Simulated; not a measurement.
# AlAs (honeycomb monolayer): band gap by G0W0 on PBE

How far does one-shot GW move the PBE gap of AlAs (honeycomb monolayer)?

Program: an electronic-structure code. Level of theory: PBE, then G0W0 on it, plane waves, PAW. Results are calculated unless marked as measured.

**1. Set-up**

The cell holds 2 atoms: 1 Al and 1 As. Cell: a = 4.057 Å, b = 4.057 Å, c = 24.100 Å, α = 90.0°, β = 90.0°, γ = 120.0°. Vacuum lies along c.

The structure was relaxed with PBE. The runs that relaxed it are not among those shown. The Coulomb interaction is cut off across the vacuum.

**2. The PBE band structure**

The cheap functional maps the bands first; the places of the edges decide which points the dearer methods must see.

This step: DFT, PBE, plane waves, PAW; PAW set soft_1.

Contents of input.yaml:

```yaml
crystal:
  lattice:
    - [4.0571401681, 0.0, 0.0]
    - [-2.0285700841, 3.5135864523, 0.0]
    - [0.0, 0.0, 24.1]
  atoms:
    - { symbol: Al, position: [0.3333333333, 0.6666666667, 0.4909460612] }
    - { symbol: As, position: [0.6666666667, 0.3333333333, 0.5090539388] }
  periodic: [true, true, false]
kpoints:
  mp_grid: { grid: [6, 6, 1] }
  band_path:
    path:
      - [0, 0, 0]
      - [0.5, 0, 0]
      - [0.3333333333333, 0.3333333333333, 0]
      - [0, 0, 0]
    npoints: 10
hamiltonian:
  xc: pbe
  pseudopotentials: { kind: paw, paw: { folder: soft_1 } }
scf:
  occupations: { method: fermi_dirac, width: 0.02 }
  n_extra_bands: 4
output:
  eigenvalues: true
  write_density: true
  write_potential: true
  elf: true
  volumetric_format: npy
```

On the command line:

```console
> dft run input.yaml --threads 8 --pin off --max-ram 17510MiB --backend cpu --events-out ev --progress --plain --runs-dir out
```

Numbers of over 12 decimals in the logs are rounded to 6 here.

The log of the run:

```text
scf.n_extra_bands = 4 over 9 filled bands (N_el = 18.0): the run solves 13 bands
Engine: dft, aarch64-unknown-linux-gnu
Pseudopotentials: kind: paw
Pseudopotential: Al, paw, valence charge 3, recommended cutoff 420 eV (normal), soft_1/Al.paw
Pseudopotential: As, paw, valence charge 15, recommended cutoff 420 eV (normal), soft_1/As.paw
Functional definition: PBE
  parameter kappa = 0.804
  parameter beta = 0.066725
  exchange = pbe_x(kappa = kappa, mu = beta*pi^2/3)
  correlation = pbe_c(beta = beta)
Crystal: 2 atoms, lattice volume = 343.548 Å³
Basis set: ecut = 420 eV, 6681 PW (Γ)
Bands: 13, of which v1, the nominal top of the filled ones, is band 9 counted from 1 (8 counted from 0)
Symmetry: 6 space group operations
Space group: P3m1 (ITA 156), of the structure as read, at distance tolerance 7.0e-5 Å
k-points: 7 of 36 (time reversal used)
Non-local potential: Al, projectors of the file, l = 0: 2, l = 1: 2, l = 2: 1
Non-local potential: As, projectors of the file, l = 0: 2, l = 1: 2, l = 2: 3, l = 3: 1
PAW form: soft (Blöchl's): semilocal exchange-correlation on the pseudo side does not see the compensation charge
PAW one-centre angular grid: Al, 110 points (default); XC on 64 Gauss nodes
PAW one-centre angular grid: As, 590 points (default); XC on 64 Gauss nodes
Initial density: superposition of atomic densities (neutral atoms: chi_scale 0, normalization atom)
Initial wavefunctions: pseudopotential atomic-orbital guess
Functional: x = pbe(κ = 0.804, μ = 0.219515), c = pbe(β = 0.066725)
SCF iter   1: F=—  HF=-5394.075102 eV  |F-HF|=—  |Δ(HF+E_count)|=         —  Δρ=1.57e-2  dr2=1.73e0  ethr=3.10e-3  ⟨swp⟩=10.7  Hψ=815  notcnv=0
preconditioner: auto → none  [insulator: Δε(μ)=1.932 eV  Ē_g=9.303 eV  σ=0.020 eV  W_gap=1.00  n_scr=12 (ndim 8)  ℏωp=5.7 eV  f_vac=0.769  D(μ)=0.00/eV (n_scr^D=0)  ε∞_Penn≈1.4]
SCF iter   2: F=—  HF=-5393.761253 eV  |F-HF|=—  |Δ(HF+E_count)|=   3.14e-1  Δρ=7.69e-3  dr2=7.69e-1  ethr=3.10e-3  ⟨swp⟩=4.4  Hψ=258  notcnv=0
SCF iter   3: F=—  HF=-5393.666272 eV  |F-HF|=—  |Δ(HF+E_count)|=   9.50e-2  Δρ=4.81e-3  dr2=2.92e-1  ethr=3.10e-3  ⟨swp⟩=4.1  Hψ=327  notcnv=0
SCF iter   4: F=—  HF=-5393.617726 eV  |F-HF|=—  |Δ(HF+E_count)|=   4.85e-2  Δρ=2.40e-3  dr2=4.46e-2  ethr=1.62e-3  ⟨swp⟩=3.1  Hψ=177  notcnv=0
SCF iter   5: F=—  HF=-5393.609531 eV  |F-HF|=—  |Δ(HF+E_count)|=   8.19e-3  Δρ=6.30e-4  dr2=1.98e-3  ethr=2.48e-4  ⟨swp⟩=2.9  Hψ=167  notcnv=0
SCF iter   6: F=—  HF=-5393.609350 eV  |F-HF|=—  |Δ(HF+E_count)|=   1.82e-4  Δρ=1.14e-4  dr2=6.08e-5  ethr=1.10e-5  ⟨swp⟩=2.7  Hψ=165  notcnv=0
SCF iter   7: F=—  HF=-5393.609370 eV  |F-HF|=—  |Δ(HF+E_count)|=   2.09e-5  Δρ=2.42e-5  dr2=1.52e-6  ethr=3.38e-7  ⟨swp⟩=2.7  Hψ=130  notcnv=0
SCF iter   8: F=-5393.609371 eV  HF=-5393.609371 eV  |F-HF|=3.38e-9  |Δ(HF+E_count)|=   3.36e-7  Δρ=2.14e-6  dr2=2.54e-8  ethr=5.56e-10  ⟨swp⟩=6.3  Hψ=559  notcnv=0
SCF 1 converged in 8 iterations: F = -5393.609371 eV  dr2 = 2.54e-8
  greatest PAW one-centre occupation: 0.999 electrons in one spin orbital (limit 2), on the As atom at site 1 (counted from 0), in its partial waves of l = 2
NSCF: frozen V_eff on 31 k-points
WARN: The output density's exchange-correlation potential varies sharply where the density is thin. Do not read a vacuum level from v_tot or v_xc, or from such a field of the output density. On a cell that repeats whose density bears no net charge and no dipole along the vacuum's axis use v_es (v_loc + v_h of the components); under efield.dipole_correction with no amplitude use v_es + v_field, which holds any externa [...]
SCF converged after 8 iterations
Free energy (F): -5393.609371 eV
Harris-Foulkes:  -5393.609371 eV  (|F-HF|=3.38e-9)
Internal energy: -5393.609371 eV  (E = F + TS)
E sigma→0 (E₀):  -5393.609371 eV
Fermi energy:    -4.335522 eV
--- Per-component energies (eV) ---
  E_band       = -469.123974
  E_kinetic    = 118.261535
  E_local      = -13446.790643  (includes V_loc(G=0)·N_el)
  E_nonlocal   = -383.052352
  E_hartree    = 6729.574958
  E_xc         = -106.613324
  E_vxc        = -100.833577  (∫ρ·V_xc dr)
  E_paw        = -2482.896369  (= ΣΔE_a)
  E_vpaw       = -115.853532  (= ΣTr[D̂ρ^β])
  E_aug_tail   = -0.000008  (compensation charges beyond the density's cutoff)
  E_ewald      = 4177.906832
  E_smearing   = -0.000000  (= −TS)
  E_closure    = 0.000000  (closes the sum)
  Σ components = -5393.609371   (vs F -5393.609371, Δ=0.00e0)
--- Band table (eV; the first three rows and the last of 7) ---
  k-point 0: bands = [... 5 lower, -16.0541, -7.2230, -5.7752, -5.7752, -3.4932, -1.4596, -0.4718, -0.4718]
  k-point 1: bands = [... 5 lower, -15.8400, -7.6028, -6.7592, -6.1149, -2.5094, -1.3186 (-1.3187°), -0.2741, 0.1627]
  k-point 2: bands = [... 5 lower, -15.3115, -9.4543, -6.6372, -6.1373, -2.7413, -1.9717, 0.1003, 1.0629]
  k-point 6: bands = [... 5 lower, -14.7866, -10.1217, -8.3967, -5.1917, -3.0313, -0.1576, 1.0718, 1.7462]
  ° read free of the cell's end (the report's vacuum.weakly_bound_levels)
```

The job ended after 1.7 s (8 threads of Arm Neoverse V1, shared host; peak memory 0.58 GiB).

In the SCF lines HF is the Harris–Foulkes energy and dr2 the Hartree energy of the density residual, in eV; the loop may stop once dr2 is under the threshold and the program's other checks hold. Hψ counts applications of the Hamiltonian.

This step gave:

```yaml
filled_bands: 9
gap: 1.698 eV
valence_top_at: K
conduction_bottom_at: Γ
least_direct_gap: 2.160 eV
cell_height: 24.1 Å
thickness_between_outer_atoms: 0.4364 Å
ionisation_potential_top_face: 5.581 eV
electron_affinity_top_face: 3.883 eV
```

The gap is indirect, with the least direct gap 0.46 eV higher.

Electronic bands along the path, in eV, zero at the top of the highest nominally filled band:

```tsv
point	band 6	band 7	band 8	band 9	band 10	band 11	band 12	band 13
Γ	-10.86	-2.03	-0.58	-0.58	1.70	3.73	4.72	4.72
halfway	-10.40	-3.38	-1.33	-1.20	2.70	3.68	5.17	5.64
M	-9.77	-5.11	-1.66	-0.36	2.03	2.51	6.32	6.88
halfway	-9.69	-5.01	-2.54	-0.20	2.20	3.86	5.84	6.82
K	-9.59	-4.93	-3.21	0.00	2.16	5.03	6.26	6.94
halfway	-10.27	-3.68	-1.73	-1.14	3.20	4.39	4.54	5.42
Γ	-10.86	-2.03	-0.58	-0.58	1.70	3.73	4.72	4.72
```

The electronic bands as a text plot (rows in eV, shown from -8.0 to 4.7 only):

```
    4.5 |+++++                      +             +++++++++++++++
    3.9 |+++++++++++               +                     ++++++++
    3.4 |           ++            +                 ++
    2.9 |     ++++++  ++++     +++             +++++  +++++
    2.3 |   ++      +++++++++++++++++++++++++++            ++
    1.8 |+++                +++                              ++++
    1.3 |
    0.7 |
    0.2 |                             *****
   -0.3 |                 ************     *******
   -0.8 |*********  ******                        **     ********
   -1.4 |   ****************                        *********
   -1.9 |*****              ******                ****     ******
   -2.4 |     **                  **           ***       **
   -3.0 |       **                  ***********       ***
   -3.5 |         **                                **
   -4.0 |           **                            **
   -4.6 |             ****                   *****
   -5.1 |                 *******************
   -5.6 |
   -6.1 |
   -6.7 |
   -7.2 |
   -7.7 |
         Γ                   M           K                      Γ
```

Electrostatic potential energy in the ca plane at fractional y = 0.333, with atoms of As within 0.2 Å of it. With pseudopotentials it is smooth inside the atoms' cores, unlike the true potential.

Ten even steps from '0' (-15 eV) to '9' (0 eV), each cell a mean:
```
99999999999999999998752247999999999999999999
99999999999999999998500003899999999999999999
99999999999999999997208820699999999999999999
99999999999999999997129950699999999999999999
99999999999999999997206711799999999999999999
99999999999999999998510004899999999999999999
99999999999999999998753357999999999999999999
99999999999999999987665678999999999999999999
99999999999999999887655678999999999999999999
99999999999999999887655678999999999999999999
99999999999999999988765678999999999999999999
```
Columns run along c (16.0 Å, from fractional 0.17 to 0.83 of the cell; values clipped at the 3rd and 97th percentile), rows up along a (4.1 Å). Atoms in or near the plane, at fractional coordinates: As at (0.51, 0.67).

Valence density in the ca plane at fractional y = 0.333, with atoms of As within 0.2 Å of it. It is the smooth field of the valence electrons, not physical close to the nuclei.

Values in e/Å³, 6 rows by 16 columns, each cell a mean:
```
 0  0  0  0  0  0  0  0  1  0  0  0  0  0  0  0
 0  0  0  0  0  0  0  1 16  0  0  0  0  0  0  0
 0  0  0  0  0  0  0  1  8  0  0  0  0  0  0  0
 0  0  0  0  0  0  0  0  0  0  0  0  0  0  0  0
 0  0  0  0  0  0  0  0  0  0  0  0  0  0  0  0
 0  0  0  0  0  0  0  0  0  0  0  0  0  0  0  0
```
Columns run along c (16.0 Å, from fractional 0.17 to 0.83 of the cell), rows up along a (4.1 Å). Atoms in or near the plane, at fractional coordinates: As at (0.51, 0.67).

[end of part 1 of 2]

[Paths, hosts, dates, memory and timing lines, banners, echoed tables and standing remarks are left out of the program output.]

[Logs are printed without paths, hosts, clocks, repeated set-up lines and the standing remarks that a program may print on its own settings, such as how far it seeks lower states.]

[Runs of the session that timed out or met a known fault of the program may be left out.]

[Cells called generated may have been cut or substituted from an entry of the Crystallography Open Database or the Materials Project.]

[Hosts, paths, dates, database ids (printed as entryN), source tags and the programs' standing remarks are cut or masked in the printed files.]
